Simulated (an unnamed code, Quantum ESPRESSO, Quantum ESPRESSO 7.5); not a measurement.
# Evanescent states of TlCl, caesium chloride type, lattice constant set to 3.91 Å

Wanted: the complex band structure of TlCl, caesium chloride type, lattice constant set to 3.91 Å, as for a tunnel barrier.

Main program and level: Quantum ESPRESSO 7.5; plane-wave DFT, PBE, GBRV ultrasoft pseudopotentials (cross-check by the unnamed code with PAW datasets).

The structure was built from a prototype and need not be the compound's stable phase.

### 1. The system as given

It takes space group Pm-3m (No. 221, cubic). The conventional cell has a = 3.910 Å, b = 3.910 Å, c = 3.910 Å, α = 90.00°, β = 90.00°, γ = 90.00°. Nearest to Tl lie 8 Cl at 3.39 Å. Nearest to Cl lie 8 Tl at 3.39 Å. Farther neighbours, and contacts between anions beyond the nearest, are not listed.

### 2. Self-consistent run

pwcond needs a cell whose third axis lies along the current and stands perpendicular to the other two.

File scf.in:

```
&control
  prefix = 'scf'
  outdir = './out'
  pseudo_dir = './pseudo'
  calculation = 'scf'
  tprnfor = .true.
/
&system
  ibrav = 0
  nat = 2
  ntyp = 2
  ecutwfc = 40
  ecutrho = 200
  occupations = 'fixed'
  nbnd = 14
/
&electrons
  conv_thr = 1e-09
  mixing_beta = 0.6
  electron_maxstep = 120
/
ATOMIC_SPECIES
  Tl  204.3800  tl_pbe_v1.2.uspp.F.UPF
  Cl  35.4500  cl_pbe_v1.4.uspp.F.UPF
CELL_PARAMETERS angstrom
  3.91000000000000 0.00000000000000 0.00000000000000
  0.00000000000000 3.91000000000000 0.00000000000000
  0.00000000000000 0.00000000000000 3.91000000000000
ATOMIC_POSITIONS crystal
  Tl  0.000000000000 0.000000000000 0.000000000000
  Cl  0.500000000000 0.500000000000 0.500000000000
K_POINTS automatic
  6 6 6 0 0 0
```

The run is started by

```sh
$ OMP_NUM_THREADS=1 mpirun -n 2 pw.x -nk 2 -in scf.in > scf.out
```

What it wrote:

```text
Program PWSCF v.7.5 starts

     Parallel version (MPI & OpenMP), running on       2 processor cores
     Number of MPI processes:                 2
     Threads/MPI process:                     1

     MPI processes distributed on     1 nodes

     Current dimensions of program PWSCF are:
     Max number of different atomic species (ntypx) = 10
     Max number of k-points (npk) =  40000
     Max angular momentum in pseudopotentials (lmaxx) =  4
     Message from routine setup:
     using ibrav=0 with symmetry is DISCOURAGED, use correct ibrav instead

     K-points division:     npool     =       2
     Subspace diagonalization in iterative solution of the eigenvalue problem:
     a serial algorithm will be used

     G-vector sticks info
     --------------------
     sticks:   dense  smooth     PW     G-vecs:    dense   smooth      PW
     Sum         869     697    221                19309    13805    2373

     Using Slab Decomposition

     bravais-lattice index     =            0
     lattice parameter (alat)  =       7.3888  a.u.
     unit-cell volume          =     403.3916 (a.u.)^3
     number of atoms/cell      =            2
     number of atomic types    =            2
     number of electrons       =        20.00
     number of Kohn-Sham states=           14
     kinetic-energy cutoff     =      40.0000  Ry
     charge density cutoff     =     200.0000  Ry
     scf convergence threshold =      1.0E-09
     mixing beta               =       0.6000
     number of iterations used =            8  plain     mixing
     Exchange-correlation=  SLA  PW   PBX  PBC
                           (   1   4   3   4   0   0   0)

     celldm(1)=   7.388829  celldm(2)=   0.000000  celldm(3)=   0.000000
     celldm(4)=   0.000000  celldm(5)=   0.000000  celldm(6)=   0.000000

     crystal axes: (cart. coord. in units of alat)
               a(1) = (   1.000000   0.000000   0.000000 )
               a(2) = (   0.000000   1.000000   0.000000 )
               a(3) = (   0.000000   0.000000   1.000000 )

     reciprocal axes: (cart. coord. in units 2 pi/alat)
               b(1) = (  1.000000  0.000000  0.000000 )
               b(2) = (  0.000000  1.000000  0.000000 )
               b(3) = (  0.000000  0.000000  1.000000 )

     PseudoPot. # 1 for Tl read from file:
     ./pseudo/tl_pbe_v1.2.uspp.F.UPF
     Pseudo is Ultrasoft + core correction, Zval = 13.0
     Generated by new atomic code, or converted to UPF format
     Using radial grid of  899 points,  6 beta functions with:
                l(1) =   0
                l(2) =   0
                l(3) =   1
                l(4) =   1
                l(5) =   2
                l(6) =   2
     Q(r) pseudized with  6 coefficients,  rinner =    1.100   1.100   1.100
                                                       1.100   1.100

     PseudoPot. # 2 for Cl read from file:
     ./pseudo/cl_pbe_v1.4.uspp.F.UPF
     Pseudo is Ultrasoft + core correction, Zval =  7.0
     Generated by new atomic code, or converted to UPF format
     Using radial grid of  909 points,  6 beta functions with:
                l(1) =   0
                l(2) =   0
                l(3) =   1
                l(4) =   1
                l(5) =   2
                l(6) =   2
     Q(r) pseudized with  8 coefficients,  rinner =    1.300   1.300   1.300
                                                       1.300   1.300

     atomic species   valence    mass     pseudopotential
     Tl               13.00   204.38000     Tl( 1.00)
     Cl                7.00    35.45000     Cl( 1.00)

     48 Sym. Ops., with inversion, found

   Cartesian axes

     site n.     atom                  positions (alat units)
         1        Tl     tau(   1) = (   0.0000000   0.0000000   0.0000000  )
         2        Cl     tau(   2) = (   0.5000000   0.5000000   0.5000000  )

     number of k points=    20
                       cart. coord. in units 2pi/alat
        k(    1) = (   0.0000000   0.0000000   0.0000000), wk =   0.0092593
        k(    2) = (   0.0000000   0.0000000   0.1666667), wk =   0.0555556
        k(    3) = (   0.0000000   0.0000000   0.3333333), wk =   0.0555556
        k(    4) = (   0.0000000   0.0000000  -0.5000000), wk =   0.0277778
        k(    5) = (   0.0000000   0.1666667   0.1666667), wk =   0.1111111
        k(    6) = (   0.0000000   0.1666667   0.3333333), wk =   0.2222222
        k(    7) = (   0.0000000   0.1666667  -0.5000000), wk =   0.1111111
        k(    8) = (   0.0000000   0.3333333   0.3333333), wk =   0.1111111
        k(    9) = (   0.0000000   0.3333333  -0.5000000), wk =   0.1111111
        k(   10) = (   0.0000000  -0.5000000  -0.5000000), wk =   0.0277778
[...]
k(   20) = (  -0.5000000  -0.5000000  -0.5000000), wk =   0.0092593

     Dense  grid:    19309 G-vectors     FFT dimensions: (  36,  36,  36)

     Smooth grid:    13805 G-vectors     FFT dimensions: (  30,  30,  30)

     Estimated max dynamical RAM per process >      46.74 MB

     Estimated total dynamical RAM >      88.78 MB

     Check: negative core charge=   -0.000007

     Initial potential from superposition of free atoms

     starting charge      19.9951, renormalised to      20.0000

     negative rho (up, down):  6.894E-02 0.000E+00
     Starting wfcs are   13 randomized atomic wfcs +    1 random wfcs

     total cpu time spent up to now is        1.3 secs

     per-process dynamical memory:    45.6 Mb

     Self-consistent Calculation

     iteration #  1     ecut=    40.00 Ry     beta= 0.60
     Davidson diagonalization with overlap
     ethr =  1.00E-02,  avg # of iterations =  5.3

     Threshold (ethr) on eigenvalues was too large:
     Diagonalizing with lowered threshold

     Davidson diagonalization with overlap
     ethr =  4.85E-04,  avg # of iterations =  1.9

     negative rho (up, down):  6.915E-02 0.000E+00

     total cpu time spent up to now is        2.0 secs

     total energy              =    -178.36602177 Ry
     estimated scf accuracy    <       0.09575651 Ry

     iteration #  2     ecut=    40.00 Ry     beta= 0.60

     total energy              =    -178.39416523 Ry
     estimated scf accuracy    <       0.02508793 Ry

     iteration #  3     ecut=    40.00 Ry     beta= 0.60

     total energy              =    -178.39922410 Ry
     estimated scf accuracy    <       0.00066013 Ry

     iteration #  4     ecut=    40.00 Ry     beta= 0.60

     total energy              =    -178.39936150 Ry
     estimated scf accuracy    <       0.00002370 Ry

     iteration #  5     ecut=    40.00 Ry     beta= 0.60

     total energy              =    -178.39936904 Ry
     estimated scf accuracy    <       0.00000268 Ry

     iteration #  6     ecut=    40.00 Ry     beta= 0.60

     total energy              =    -178.39936993 Ry
     estimated scf accuracy    <       0.00000169 Ry

     iteration #  7     ecut=    40.00 Ry     beta= 0.60

     total energy              =    -178.39937030 Ry
     estimated scf accuracy    <       0.00000001 Ry

     iteration #  8     ecut=    40.00 Ry     beta= 0.60

     total energy              =    -178.39937031 Ry
     estimated scf accuracy    <          3.7E-09 Ry

     iteration #  9     ecut=    40.00 Ry     beta= 0.60

     End of self-consistent calculation

          k = 0.0000 0.0000 0.0000 (  1743 PWs)   bands (ev):

    -8.8379  -5.2388  -5.2388  -5.0311  -5.0311  -5.0311   0.1658   3.3299
     3.3299   3.3299  12.1865  12.1865  12.1865  12.5486

          k = 0.0000 0.0000 0.1667 (  1739 PWs)   bands (ev):

    -8.7883  -5.2361  -5.2007  -5.0475  -5.0475  -5.0296  -0.0100   3.4198
     3.4198   3.5031  10.1637  11.9236  11.9236  12.7204

          k = 0.0000 0.0000 0.3333 (  1727 PWs)   bands (ev):

    -8.6850  -5.2297  -5.1280  -5.0797  -5.0797  -5.0269  -0.3508   3.6093
     3.6093   4.0526   7.9571  11.3920  11.3920  13.1814

          k = 0.0000 0.0000-0.5000 (  1750 PWs)   bands (ev):

    -8.6311  -5.2273  -5.0961  -5.0961  -5.0934  -5.0257  -0.5151   3.7098
     3.7098   4.5882   6.8108  11.1265  11.1265  13.5427

          k = 0.0000 0.1667 0.1667 (  1727 PWs)   bands (ev):

    -8.7448  -5.2162  -5.1782  -5.0580  -5.0476  -5.0430  -0.0456   2.9766
     3.4923   3.9837   9.7900  10.6705  11.8279  13.4391

          k = 0.0000 0.1667 0.3333 (  1725 PWs)   bands (ev):

    -8.6549  -5.2047  -5.1084  -5.0779  -5.0764  -5.0408  -0.1792   2.9339
     3.6431   4.2303   8.1946  10.5057  11.5757  13.8028

[...]
highest occupied, lowest unoccupied level (ev):     4.5882    6.8108

!    total energy              =    -178.39937032 Ry
     estimated scf accuracy    <          8.0E-11 Ry

     The total energy is the sum of the following terms:
     one-electron contribution =     -32.76519799 Ry
     hartree contribution      =      29.31602331 Ry
     xc contribution           =     -71.48546771 Ry
     ewald contribution        =    -103.46472792 Ry

     convergence has been achieved in   9 iterations

     negative rho (up, down):  6.776E-02 0.000E+00

     Forces acting on atoms (cartesian axes, Ry/au):

     atom    1 type  1   force =     0.00000000    0.00000000    0.00000000
     atom    2 type  2   force =     0.00000000    0.00000000    0.00000000

     Total force =     0.000000     Total SCF correction =     0.000000

=------------------------------------------------------------------------------=
   JOB DONE.
=------------------------------------------------------------------------------=
```

Run time: 6.2 s. Hardware: 2 MPI ranks of Intel Xeon Platinum 8259CL at 2.50GHz (Skylake/Cascade Lake), shared host; peak memory 0.19 GiB; 12 s of CPU time.

Numbers from this step:

| Quantity | Value |
| --- | --- |
| free energy | -2427.2471 eV |
| valence top, on the run's zero | 4.588 eV |
| conduction bottom, on the run's zero | 6.811 eV |
| gap by band count | 2.223 eV |

The run needed 9 iterations to bring the estimated error under 1e-09 Ry.

(Continued in part 2 of 3.)

[Long decimals in the printed logs are rounded to 6 places.]

[Repeated lines of the later SCF iterations (solver, time, negative density, dipole) and banner, clock, host and MPI lines are left out of these logs without a mark at each place.]

[Logs are printed without paths, hosts, clocks, repeated set-up lines and the standing remarks that a program may print on its own settings, such as how far it seeks lower states.]

[Hosts, paths, dates, database ids (printed as entryN), source tags and the programs' standing remarks are cut or masked in the printed files.]

[Maps of the electrostatic potential energy from the unnamed code leave out the sawtooth potential of an applied field or a dipole correction, so their vacuum need not be flat; planar profiles and work functions include it.]
